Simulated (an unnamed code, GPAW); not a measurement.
**Ballistic transport through an Ir chain with a Sn atom bridging one bond, from relaxation to T(E)**

Aim: the conductance of an Ir chain with a Sn atom bridging one bond after relaxation, and whether geometry, basis or functional moves it most.

Program: GPAW 26.7.0 and the unnamed code. Level of theory: unnamed-code plane waves; relaxation of the junction with the lead ends held, in the first sound run; inputs show where later runs differ. Results are calculated unless marked as measured.

### Step 1. The starting structure

The cell holds 17 atoms: 16 Ir and 1 Sn. Its edges and angles: a = 9.000 Å, b = 9.000 Å, c = 37.000 Å, α = 90.0°, β = 90.0°, γ = 90.0°. Regions: left lead, 8 atoms (8 Ir); channel, 1 atom (1 Sn); right lead, 8 atoms (8 Ir). Vacuum lies along a and b. The structure is stacked along c, and the current runs across the ab planes.

### Step 2. Relaxation

Transmission follows bond lengths closely, so the atoms between the held lead ends are relaxed first, from a slightly shaken start that lets symmetry break.

input.yaml reads:

```yaml
crystal:
  lattice:
    - [9.0, 0.0, 0.0]
    - [0.0, 9.0, 0.0]
    - [0.0, 0.0, 37.0]
  atoms:
    - { symbol: Ir, position: [0.5, 0.5, 0.0310810811] }
    - { symbol: Ir, position: [0.5, 0.5, 0.0932432432] }
    - { symbol: Ir, position: [0.5, 0.5, 0.1554054054] }
    - { symbol: Ir, position: [0.5, 0.5, 0.2175675676] }
    - { symbol: Ir, position: [0.5, 0.5, 0.2797297297] }
    - { symbol: Ir, position: [0.5, 0.5, 0.3418918919] }
    - { symbol: Ir, position: [0.5036708748, 0.5011281043, 0.4036162393] }
    - { symbol: Ir, position: [0.4957991938, 0.4936845958, 0.4662313283] }
    - { symbol: Sn, position: [0.7382968437, 0.4970928135, 0.4998200247] }
    - { symbol: Ir, position: [0.4998271799, 0.4924107239, 0.5345339026] }
    - { symbol: Ir, position: [0.493243848, 0.506198747, 0.596424785] }
    - { symbol: Ir, position: [0.5, 0.5, 0.6581081081] }
    - { symbol: Ir, position: [0.5, 0.5, 0.7202702703] }
    - { symbol: Ir, position: [0.5, 0.5, 0.7824324324] }
    - { symbol: Ir, position: [0.5, 0.5, 0.8445945946] }
    - { symbol: Ir, position: [0.5, 0.5, 0.9067567568] }
    - { symbol: Ir, position: [0.5, 0.5, 0.9689189189] }
kpoints:
  mp_grid: { grid: [1, 1, 2] }
hamiltonian:
  xc: pbe
scf:
  occupations: { method: fermi_dirac, width: 0.1 }
relax:
  f_tol: 0.03
  max_steps: 80
  constraints: [{ sites: [0, 1, 2, 3, 4, 5, 11, 12, 13, 14, 15, 16] }]
```

Command:

```console
dft run input.yaml --threads 4 --pin off --max-ram 8192MiB --backend cpu --events-out ev --progress --plain --runs-dir out
```

Numbers of over 12 decimals in the logs are rounded to 6 here.

What it wrote:

```text
Engine: dft, aarch64-unknown-linux-gnu
Pseudopotentials: kind: paw
Pseudopotential: Ir, paw, valence charge 17, recommended cutoff 420 eV (normal), Ir.paw
Pseudopotential: Sn, paw, valence charge 14, recommended cutoff 420 eV (normal), Sn.paw
Functional definition: PBE
  parameter kappa = 0.804
  parameter beta = 0.066725
  exchange = pbe_x(kappa = kappa, mu = beta*pi^2/3)
  correlation = pbe_c(beta = beta)
Crystal: 17 atoms, lattice volume = 2997.000 Å³
Basis set: ecut = 420 eV, 58559 PW (Γ), exchange–correlation on 128×128×500 points (8 copies of the dense FFT grid, shifted against one another)
Bands: 172, of which v1, the nominal top of the filled ones, is band 143 counted from 1 (142 counted from 0)
Symmetry: 1 space group operations
Space group: P1 (ITA 1), of the structure as read, at distance tolerance 1.4e-4 Å
k-points: 2
Non-local potential: Ir, projectors of the file, l = 0: 3, l = 1: 2, l = 2: 2, l = 3: 1
Non-local potential: Sn, projectors of the file, l = 0: 2, l = 1: 2, l = 2: 2, l = 3: 2
PAW form: soft (Blöchl's): semilocal exchange-correlation on the pseudo side does not see the compensation charge
PAW one-centre angular grid: Ir, 590 points (default); XC on 64 Gauss nodes
PAW one-centre angular grid: Sn, 590 points (default); XC on 64 Gauss nodes
Initial density: superposition of atomic densities (neutral atoms: chi_scale 0, normalization atom), corrected by the library's trained network
Initial wavefunctions: pseudopotential atomic-orbital guess
Functional: x = pbe(κ = 0.804, μ = 0.219515), c = pbe(β = 0.066725)
SCF iter   1: F=—  HF=-196929.758185 eV  |F-HF|=—  |Δ(HF+E_count)|=         —  Δρ=8.05e-3  dr2=1.02e1  ethr=1.77e-3  ⟨swp⟩=7.5  Hψ=1375  notcnv=0  defer=1
preconditioner: auto → LDOS  [metal: Δε(μ)=0.013 eV  Ē_g=3.710 eV  σ=0.100 eV  W_gap=0.03  n_scr=328 (ndim 8)  ℏωp=8.3 eV  f_vac=0.744  D(μ)=50.42/eV (n_scr^D=288)  β→1.0]
SCF iter   2: F=—  HF=-196929.799330 eV  |F-HF|=—  |Δ(HF+E_count)|=   4.11e-2  Δρ=3.11e-3  dr2=3.81e-1  ethr=1.77e-3  ⟨swp⟩=2.0  Hψ=425  notcnv=0  defer=4
SCF iter   3: F=—  HF=-196929.785972 eV  |F-HF|=—  |Δ(HF+E_count)|=   1.34e-2  Δρ=1.88e-3  dr2=1.45e-1  ethr=1.33e-4  ⟨swp⟩=2.0  Hψ=554  notcnv=0  defer=4
SCF iter   4: F=—  HF=-196929.765458 eV  |F-HF|=—  |Δ(HF+E_count)|=   2.05e-2  Δρ=3.73e-4  dr2=7.91e-3  ethr=5.08e-5  ⟨swp⟩=2.0  Hψ=342  notcnv=0  defer=4
SCF iter   5: F=—  HF=-196929.765862 eV  |F-HF|=—  |Δ(HF+E_count)|=   4.05e-4  Δρ=2.17e-4  dr2=2.67e-3  ethr=2.77e-6  ⟨swp⟩=2.0  Hψ=456  notcnv=0  defer=4
SCF iter   6: F=—  HF=-196929.765852 eV  |F-HF|=—  |Δ(HF+E_count)|=   1.04e-5  Δρ=9.88e-5  dr2=5.87e-4  ethr=9.34e-7  ⟨swp⟩=1.0  Hψ=340  notcnv=0  defer=4
SCF iter   7: F=—  HF=-196929.765824 eV  |F-HF|=—  |Δ(HF+E_count)|=   2.75e-5  Δρ=4.78e-5  dr2=1.31e-4  ethr=2.05e-7  ⟨swp⟩=1.0  Hψ=340  notcnv=0  defer=4
SCF iter   8: F=—  HF=-196929.765830 eV  |F-HF|=—  |Δ(HF+E_count)|=   5.70e-6  Δρ=2.06e-5  dr2=2.66e-5  ethr=4.57e-8  ⟨swp⟩=1.5  Hψ=411  notcnv=0  defer=4
SCF iter   9: F=-196929.765829 eV  HF=-196929.765831 eV  |F-HF|=2.44e-6  |Δ(HF+E_count)|=   1.00e-6  Δρ=7.21e-6  dr2=3.75e-6  ethr=7.87e-9  ⟨swp⟩=4.0  Hψ=931  notcnv=0
SCF 1 converged in 9 iterations: F = -196929.765829 eV  dr2 = 3.75e-6
  greatest PAW one-centre occupation: 1.000 electrons in one spin orbital (limit 2), on the Ir atom at site 4 (counted from 0), in its partial waves of l = 1
relax step   1: F+E_penalty+E_count = -196929.76582873 eV  Δ(F+E_penalty+E_count) = +0.000e0 eV  max|allowed force component| = 1.678e0 eV/Å  Δτ_max = 0.0000 Å  (9 SCF iters, dr2 threshold 2.25e-5 eV, accepted)
Initial density: handed on by an earlier stage of this run
Initial wavefunctions: those handed on with the density
iter 1 solved again at ethr=2.25e-4 eV; its pass at ethr=3.10e-3 eV (dr2=6.44e-1 eV) is discarded
SCF iter   1: F=—  HF=-196930.026656 eV  |F-HF|=—  |Δ(HF+E_count)|=         —  Δρ=3.29e-3  dr2=5.48e-1  ethr=2.25e-4  ⟨swp⟩=1.0  Hψ=1113  notcnv=0  defer=2
preconditioner: auto → LDOS  [metal: Δε(μ)=0.023 eV  Ē_g=3.643 eV  σ=0.100 eV  W_gap=0.06  n_scr=328 (ndim 8)  ℏωp=8.3 eV  f_vac=0.754  D(μ)=49.40/eV (n_scr^D=280)  β→1.0]
SCF iter   2: F=—  HF=-196930.024944 eV  |F-HF|=—  |Δ(HF+E_count)|=   1.71e-3  Δρ=2.79e-3  dr2=6.58e-1  ethr=1.92e-4  ⟨swp⟩=3.5  Hψ=624  notcnv=0  defer=2
SCF iter   3: F=—  HF=-196929.918375 eV  |F-HF|=—  |Δ(HF+E_count)|=   1.07e-1  Δρ=4.79e-4  dr2=1.71e-2  ethr=1.92e-4  ⟨swp⟩=3.0  Hψ=643  notcnv=0  defer=2
SCF iter   4: F=—  HF=-196929.917421 eV  |F-HF|=—  |Δ(HF+E_count)|=   9.53e-4  Δρ=1.89e-4  dr2=3.51e-3  ethr=5.98e-6  ⟨swp⟩=2.0  Hψ=448  notcnv=0  defer=2
SCF iter   5: F=—  HF=-196929.917591 eV  |F-HF|=—  |Δ(HF+E_count)|=   1.70e-4  Δρ=9.90e-5  dr2=5.38e-4  ethr=1.23e-6  ⟨swp⟩=1.0  Hψ=342  notcnv=0  defer=2
SCF iter   6: F=-196929.917475 eV  HF=-196929.917548 eV  |F-HF|=7.36e-5  |Δ(HF+E_count)|=   4.25e-5  Δρ=3.68e-5  dr2=9.09e-5  ethr=3.50e-8  ⟨swp⟩=3.0  Hψ=1358  notcnv=0
SCF 2 converged in 6 iterations: F = -196929.917475 eV  dr2 = 9.09e-5
relax step   2: F+E_penalty+E_count = -196929.91747482 eV  Δ(F+E_penalty+E_count) = -1.516e-1 eV  max|allowed force component| = 1.268e0 eV/Å  Δτ_max = 0.1746 Å  (6 SCF iters, dr2 threshold 1.00e-4 eV, accepted)
SCF iter   1: F=—  HF=-196930.167230 eV  |F-HF|=—  |Δ(HF+E_count)|=         —  Δρ=3.08e-3  dr2=4.24e-1  ethr=2.21e-3  ⟨swp⟩=4.0  Hψ=724  notcnv=0  defer=2
preconditioner: auto → LDOS  [metal: Δε(μ)=0.024 eV  Ē_g=3.628 eV  σ=0.100 eV  W_gap=0.06  n_scr=328 (ndim 8)  ℏωp=8.3 eV  f_vac=0.755  D(μ)=49.48/eV (n_scr^D=280)  β→1.0]
SCF iter   2: F=—  HF=-196930.155156 eV  |F-HF|=—  |Δ(HF+E_count)|=   1.21e-2  Δρ=1.48e-3  dr2=2.27e-1  ethr=1.48e-4  ⟨swp⟩=3.0  Hψ=616  notcnv=0  defer=2
SCF iter   3: F=—  HF=-196930.140064 eV  |F-HF|=—  |Δ(HF+E_count)|=   1.51e-2  Δρ=6.12e-4  dr2=2.33e-2  ethr=7.93e-5  ⟨swp⟩=2.0  Hψ=544  notcnv=0  defer=2
SCF iter   4: F=—  HF=-196930.137202 eV  |F-HF|=—  |Δ(HF+E_count)|=   2.86e-3  Δρ=2.13e-4  dr2=2.43e-3  ethr=8.13e-6  ⟨swp⟩=2.0  Hψ=455  notcnv=0  defer=2
SCF iter   5: F=—  HF=-196930.136959 eV  |F-HF|=—  |Δ(HF+E_count)|=   2.43e-4  Δρ=4.92e-5  dr2=1.21e-4  ethr=8.49e-7  ⟨swp⟩=2.0  Hψ=478  notcnv=0  defer=2
SCF iter   6: F=-196930.136961 eV  HF=-196930.136986 eV  |F-HF|=2.50e-5  |Δ(HF+E_count)|=   2.75e-5  Δρ=2.49e-5  dr2=4.56e-5  ethr=3.50e-8  ⟨swp⟩=3.0  Hψ=1124  notcnv=0
SCF 3 converged in 6 iterations: F = -196930.136961 eV  dr2 = 4.56e-5
  greatest PAW one-centre occupation: 1.000 electrons in one spin orbital (limit 2), on the Ir atom at site 3 (counted from 0), in its partial waves of l = 1
[...]
relax step   9: F+E_penalty+E_count = -196930.41125668 eV  Δ(F+E_penalty+E_count) = -3.845e-3 eV  max|allowed force component| = 1.562e-2 eV/Å  Δτ_max = 0.1050 Å  (8 SCF iters, dr2 threshold 1.34e-6 eV, accepted)
relax step  10: F+E_penalty+E_count = -196930.41125742 eV  Δ(F+E_penalty+E_count) = -7.311e-7 eV  max|allowed force component| = 1.558e-2 eV/Å  Δτ_max = 0.0000 Å  (4 SCF iters, accepted)
relax step  11: F+E_penalty+E_count = -196930.41171990 eV  Δ(F+E_penalty+E_count) = -4.625e-4 eV  max|allowed force component| = 3.930e-2 eV/Å  Δτ_max = 0.0479 Å  (8 SCF iters, accepted)
relax step  12: F+E_penalty+E_count = -196930.41218600 eV  Δ(F+E_penalty+E_count) = -4.661e-4 eV  max|allowed force component| = 5.906e-2 eV/Å  Δτ_max = 0.0494 Å  (5 SCF iters, dr2 threshold 1.54e-6 eV, accepted)
relax step  13: F+E_penalty+E_count = -196930.41311561 eV  Δ(F+E_penalty+E_count) = -9.296e-4 eV  max|allowed force component| = 1.672e-1 eV/Å  Δτ_max = 0.1456 Å  (6 SCF iters, dr2 threshold 3.49e-6 eV, accepted)
relax step  14: F+E_penalty+E_count = -196930.41404557 eV  Δ(F+E_penalty+E_count) = -9.300e-4 eV  max|allowed force component| = 1.417e-1 eV/Å  Δτ_max = 0.0156 Å  (4 SCF iters, dr2 threshold 2.80e-5 eV, accepted)
relax step  15: F+E_penalty+E_count = -196930.41908575 eV  Δ(F+E_penalty+E_count) = -5.040e-3 eV  max|allowed force component| = 8.630e-2 eV/Å  Δτ_max = 0.1952 Å  (7 SCF iters, dr2 threshold 1.44e-5 eV, accepted)
relax step  16: F+E_penalty+E_count = -196930.42213165 eV  Δ(F+E_penalty+E_count) = -3.046e-3 eV  max|allowed force component| = 1.956e-1 eV/Å  Δτ_max = 0.1944 Å  (7 SCF iters, dr2 threshold 2.76e-6 eV, accepted)
relax step  17: F+E_penalty+E_count = -196930.42505879 eV  Δ(F+E_penalty+E_count) = -2.927e-3 eV  max|allowed force component| = 2.395e-1 eV/Å  Δτ_max = 0.1445 Å  (6 SCF iters, dr2 threshold 1.42e-5 eV, accepted)
relax step  18: F+E_penalty+E_count = -196930.42855258 eV  Δ(F+E_penalty+E_count) = -3.494e-3 eV  max|allowed force component| = 2.080e-1 eV/Å  Δτ_max = 0.1187 Å  (5 SCF iters, dr2 threshold 5.74e-5 eV, accepted)
relax step  19: F+E_penalty+E_count = -196930.43290303 eV  Δ(F+E_penalty+E_count) = -4.350e-3 eV  max|allowed force component| = 1.357e-1 eV/Å  Δτ_max = 0.1987 Å  (6 SCF iters, dr2 threshold 3.26e-5 eV, accepted)
relax step  20: F+E_penalty+E_count = -196930.43546510 eV  Δ(F+E_penalty+E_count) = -2.562e-3 eV  max|allowed force component| = 8.616e-2 eV/Å  Δτ_max = 0.1561 Å  (6 SCF iters, dr2 threshold 7.84e-6 eV, accepted)
relax step  21: F+E_penalty+E_count = -196930.43654032 eV  Δ(F+E_penalty+E_count) = -1.075e-3 eV  max|allowed force component| = 9.077e-2 eV/Å  Δτ_max = 0.1245 Å  (6 SCF iters, dr2 threshold 2.99e-6 eV, accepted)
relax step  22: F+E_penalty+E_count = -196930.43708895 eV  Δ(F+E_penalty+E_count) = -5.486e-4 eV  max|allowed force component| = 6.150e-2 eV/Å  Δτ_max = 0.0463 Å  (5 SCF iters, dr2 threshold 3.32e-6 eV, accepted)
relax step  23: F+E_penalty+E_count = -196930.43759014 eV  Δ(F+E_penalty+E_count) = -5.012e-4 eV  max|allowed force component| = 2.846e-2 eV/Å  Δτ_max = 0.0680 Å  (7 SCF iters, dr2 threshold 1.74e-6 eV, accepted)
relax step  24: F+E_penalty+E_count = -196930.43759043 eV  Δ(F+E_penalty+E_count) = -2.914e-7 eV  max|allowed force component| = 2.837e-2 eV/Å  Δτ_max = 0.0000 Å  (3 SCF iters, accepted)
SCF iter   1: F=—  HF=-196930.438460 eV  |F-HF|=—  |Δ(HF+E_count)|=         —  Δρ=4.88e-4  dr2=5.78e-3  ethr=2.63e-5  ⟨swp⟩=3.5  Hψ=856  notcnv=0  defer=2
preconditioner: auto → LDOS  [metal: Δε(μ)=0.038 eV  Ē_g=3.610 eV  σ=0.100 eV  W_gap=0.10  n_scr=328 (ndim 8)  ℏωp=8.3 eV  f_vac=0.754  D(μ)=49.39/eV (n_scr^D=280)  β→1.0]
SCF iter   2: F=—  HF=-196930.439180 eV  |F-HF|=—  |Δ(HF+E_count)|=   7.21e-4  Δρ=3.29e-4  dr2=6.41e-3  ethr=2.02e-6  ⟨swp⟩=3.0  Hψ=710  notcnv=0  defer=2
SCF iter   3: F=—  HF=-196930.437663 eV  |F-HF|=—  |Δ(HF+E_count)|=   1.52e-3  Δρ=9.17e-5  dr2=4.61e-4  ethr=2.02e-6  ⟨swp⟩=3.0  Hψ=502  notcnv=0  defer=2
SCF iter   4: F=—  HF=-196930.437529 eV  |F-HF|=—  |Δ(HF+E_count)|=   1.34e-4  Δρ=1.62e-5  dr2=1.22e-5  ethr=1.61e-7  ⟨swp⟩=2.0  Hψ=497  notcnv=0  defer=2
SCF iter   5: F=—  HF=-196930.437757 eV  |F-HF|=—  |Δ(HF+E_count)|=   2.28e-4  Δρ=7.66e-6  dr2=3.55e-6  ethr=4.28e-9  ⟨swp⟩=2.0  Hψ=551  notcnv=0  defer=2
SCF iter   6: F=—  HF=-196930.437757 eV  |F-HF|=—  |Δ(HF+E_count)|=   1.17e-7  Δρ=2.43e-6  dr2=3.15e-7  ethr=1.24e-9  ⟨swp⟩=2.0  Hψ=486  notcnv=0  defer=2
SCF iter   7: F=-196930.437757 eV  HF=-196930.437757 eV  |F-HF|=5.45e-8  |Δ(HF+E_count)|=   5.82e-8  Δρ=1.11e-6  dr2=8.24e-8  ethr=3.50e-11  ⟨swp⟩=4.0  Hψ=1070  notcnv=0
SCF 25 converged in 7 iterations: F = -196930.437757 eV  dr2 = 8.24e-8
relax step  25: F+E_penalty+E_count = -196930.43775708 eV  Δ(F+E_penalty+E_count) = -1.667e-4 eV  max|allowed force component| = 6.691e-3 eV/Å  Δτ_max = 0.0515 Å  (7 SCF iters, accepted)
SCF converged after 7 iterations
Free energy (F): -196930.437757 eV
Harris-Foulkes:  -196930.437757 eV  (|F-HF|=5.45e-8)
Internal energy: -196928.889888 eV  (E = F + TS)
E sigma→0 (E₀):  -196929.663823 eV
Entropy (-TS):   -1.547869 eV (-91.051 meV/atom)
Fermi energy:    -3.154693 eV
--- Per-component energies (eV) ---
  E_band       = -8966.488215
  E_kinetic    = 10089.923786
  E_local      = -88872.630008  (includes V_loc(G=0)·N_el)
  E_nonlocal   = 1191.654510
  E_hartree    = 38752.919893
  E_xc         = -4596.673048
  E_vxc        = -4793.959287  (∫ρ·V_xc dr)
  E_paw        = -151725.025903  (= ΣΔE_a)
  E_vpaw       = -4087.323279  (= ΣTr[D̂ρ^β])
  E_aug_tail   = 0.001056  (compensation charges beyond the density's cutoff)
  E_ewald      = -1769.060173
  E_smearing   = -1.547869  (= −TS)
  E_closure    = -0.000000  (closes the sum)
  Σ components = -196930.437757   (vs F -196930.437757, Δ=0.00e0)
--- Forces (eV/Å), atoms counted from 1 ---
  atom   1  Ir    -0.00230663    -0.00220650     0.10148172
  atom   2  Ir     0.00463803     0.00446280     0.05378517
  atom   3  Ir    -0.00698157    -0.00676688    -0.20118195
  atom   4  Ir    -0.00484015    -0.00464041     0.07793860
  atom   5  Ir     0.20441934     0.19751997     0.40449267
  atom   6  Ir    -0.19453998    -0.18916063     0.95678876
  atom   7  Ir    -0.00163399    -0.00075409     0.00576412
  atom   8  Ir     0.00586867     0.00570459     0.00044352
  atom   9  Sn    -0.00623310    -0.00493188    -0.00272241
  atom  10  Ir    -0.00071936    -0.00088194    -0.00669086
  atom  11  Ir     0.00370763     0.00391020     0.00217697
  atom  12  Ir    -0.19518700    -0.18996839    -0.95686809
  atom  13  Ir     0.20343867     0.19693304    -0.40334297
  atom  14  Ir    -0.00499585    -0.00476435    -0.07768797
  atom  15  Ir    -0.00680115    -0.00664875     0.20057400
  atom  16  Ir     0.00441005     0.00434027    -0.05309598
  atom  17  Ir    -0.00216800    -0.00206198    -0.10186051
  max |Σ_I F_I| component: 8.51e-5 eV/Å
--- Relaxed structure (25 steps of the walk, 25 accepted, 0 SCFs on fresh bases) ---
  F+E_penalty+E_count = -196930.43775708 eV   max|allowed force component| = 6.691e-3 eV/Å
  atoms:
    - { symbol: Ir, position: [0.5, 0.5, 0.0310810811] }
    - { symbol: Ir, position: [0.5, 0.5, 0.0932432432] }
    - { symbol: Ir, position: [0.5, 0.5, 0.1554054054] }
    - { symbol: Ir, position: [0.5, 0.5, 0.217568] }
    - { symbol: Ir, position: [0.5, 0.5, 0.2797297297] }
    - { symbol: Ir, position: [0.5, 0.5, 0.3418918919] }
    - { symbol: Ir, position: [0.559497, 0.557507, 0.402408] }
    - { symbol: Ir, position: [0.509211, 0.508595, 0.465034] }
    - { symbol: Sn, position: [0.686688, 0.681692, 0.499996] }
    - { symbol: Ir, position: [0.509203, 0.508642, 0.534936] }
    - { symbol: Ir, position: [0.559178, 0.557324, 0.597564] }
    - { symbol: Ir, position: [0.5, 0.5, 0.6581081081] }
    - { symbol: Ir, position: [0.5, 0.5, 0.7202702703] }
    - { symbol: Ir, position: [0.5, 0.5, 0.782432] }
    - { symbol: Ir, position: [0.5, 0.5, 0.844595] }
    - { symbol: Ir, position: [0.5, 0.5, 0.9067567568] }
    - { symbol: Ir, position: [0.5, 0.5, 0.968919] }
```

The job ended after 4.7 min (4 threads of Arm Neoverse V2, shared host; peak memory 4.5 GiB).

The steps of the relaxation (22 of 25):

```
step  energy less that of the first step (eV)  largest force component (eV/Å)
   1                                   0.0000                          1.6778
   2                                  -0.1516                          1.2680
   3                                  -0.3711                          0.4725
   4                                  -0.5243                          0.4012
   6                                  -0.6077                          0.3021
   7                                  -0.6297                          0.2232
   8                                  -0.6416                          0.0904
   9                                  -0.6454                          0.0156
  10                                  -0.6454                          0.0156
  11                                  -0.6459                          0.0393
  12                                  -0.6464                          0.0591
  14                                  -0.6482                          0.1417
  15                                  -0.6533                          0.0863
  16                                  -0.6563                          0.1956
  17                                  -0.6592                          0.2395
  18                                  -0.6627                          0.2079
  19                                  -0.6671                          0.1357
  20                                  -0.6696                          0.0862
  22                                  -0.6713                          0.0615
  23                                  -0.6718                          0.0285
  24                                  -0.6718                          0.0284
  25                                  -0.6719                          0.0067
```

The atoms that moved most (Å):

```
atom      dx     dy      dz  length
 Sn9  -0.464  1.661   0.007   1.725
Ir11   0.593  0.460   0.042   0.752
 Ir7   0.502  0.507  -0.045   0.715
 Ir8   0.121  0.134  -0.044   0.186
Ir10   0.084  0.146   0.015   0.169
```

The relaxed structure:

```cif
data_structure
_symmetry_space_group_name_H-M 'P 1'
_symmetry_Int_Tables_number 1
_cell_length_a 9.0000
_cell_length_b 9.0000
_cell_length_c 37.0000
_cell_angle_alpha 90.000
_cell_angle_beta 90.000
_cell_angle_gamma 90.000
_cell_volume 2997.00
loop_
_atom_site_label
_atom_site_type_symbol
_atom_site_fract_x
_atom_site_fract_y
_atom_site_fract_z
_atom_site_occupancy
Ir1 Ir 0.50000 0.50000 0.03108 1
Ir2 Ir 0.50000 0.50000 0.09324 1
Ir3 Ir 0.50000 0.50000 0.15541 1
Ir4 Ir 0.50000 0.50000 0.21757 1
Ir5 Ir 0.50000 0.50000 0.27973 1
Ir6 Ir 0.50000 0.50000 0.34189 1
Ir7 Ir 0.55950 0.55751 0.40241 1
Ir8 Ir 0.50921 0.50859 0.46503 1
Sn9 Sn 0.68669 0.68169 0.50000 1
Ir10 Ir 0.50920 0.50864 0.53494 1
Ir11 Ir 0.55918 0.55732 0.59756 1
Ir12 Ir 0.50000 0.50000 0.65811 1
Ir13 Ir 0.50000 0.50000 0.72027 1
Ir14 Ir 0.50000 0.50000 0.78243 1
Ir15 Ir 0.50000 0.50000 0.84459 1
Ir16 Ir 0.50000 0.50000 0.90676 1
Ir17 Ir 0.50000 0.50000 0.96892 1
```

Numbers from this step:

| Property | Result |
| --- | --- |
| free energy | -196930.4378 eV |
| smearing term TS | 1.548 eV |
| symmetry operations | 1 |

The relaxation lowered the energy of the cell by 0.672 eV.

(Continued in part 2 of 4.)

[Logs are printed without paths, hosts, clocks, repeated set-up lines and the standing remarks that a program may print on its own settings, such as how far it seeks lower states.]

[Hosts, paths, dates, database ids (printed as entryN), source tags and the programs' standing remarks are cut or masked in the printed files.]
